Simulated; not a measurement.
Records of electronic-structure calculations.

### How much does Re in Mo(100), 2x2 scatter?

The cell holds 72 atoms: 71 Mo and 1 Re. Cell: a = 6.294 Å, b = 6.294 Å, c = 28.323 Å, α = 90.0°, β = 90.0°, γ = 90.0°. It derives from Mo. Regions: lead, 40 atoms (40 Mo); scattering region, 32 atoms (31 Mo and 1 Re). The structure is stacked along c, and the current runs across the ab planes.

- method: plane-wave DFT, PBE, PAW files; relaxation with the lead's layers held; PAW set soft_1 (and 2 further levels or steps)
- program: unnamed code
- settings of one run: cutoff 420 eV, 4×4×1 k-mesh, Fermi-Dirac occupations, smearing width 0.1 eV, face Mo(100), defect Re, site substitutional, lateral cell 2x2, PAW set soft 1
- cost: 3 runs, 14 min in all on 4 threads of AMD EPYC 9R14 (Zen 4), shared host (the runs of this entry)
- notes: This run has no spin polarisation although its electron count is odd. The program’s warnings: slots ram shed and symmetry narrowed by constraints. Spin-orbit coupling is left out, which matters for Re.
- share of channels that pass, rigid: 0.974
- area resistance, rigid: 0.0210 fΩ m²
- resistivity per at.% from the area resistance, times 3/4, rigid: 0.401 µΩ cm
- share of channels that pass, relaxed: 0.972
- area resistance, relaxed: 0.0225 fΩ m²
- resistivity per at.% from the area resistance, times 3/4, relaxed: 0.430 µΩ cm

The plane of defects adds 0.023 fΩ m². Scaled to one atomic per cent that is 0.57 µΩ cm as it stands and 0.43 with the factor 3/4 for isotropic scattering on a spherical Fermi surface. These are rough estimates of the dilute value, not bounds. One Re in each 2x2 cell reflects 2.8 % of the lead's channels.

[Hosts, paths, dates, database ids (printed as entryN), source tags and the programs' standing remarks are cut or masked in the printed files.]
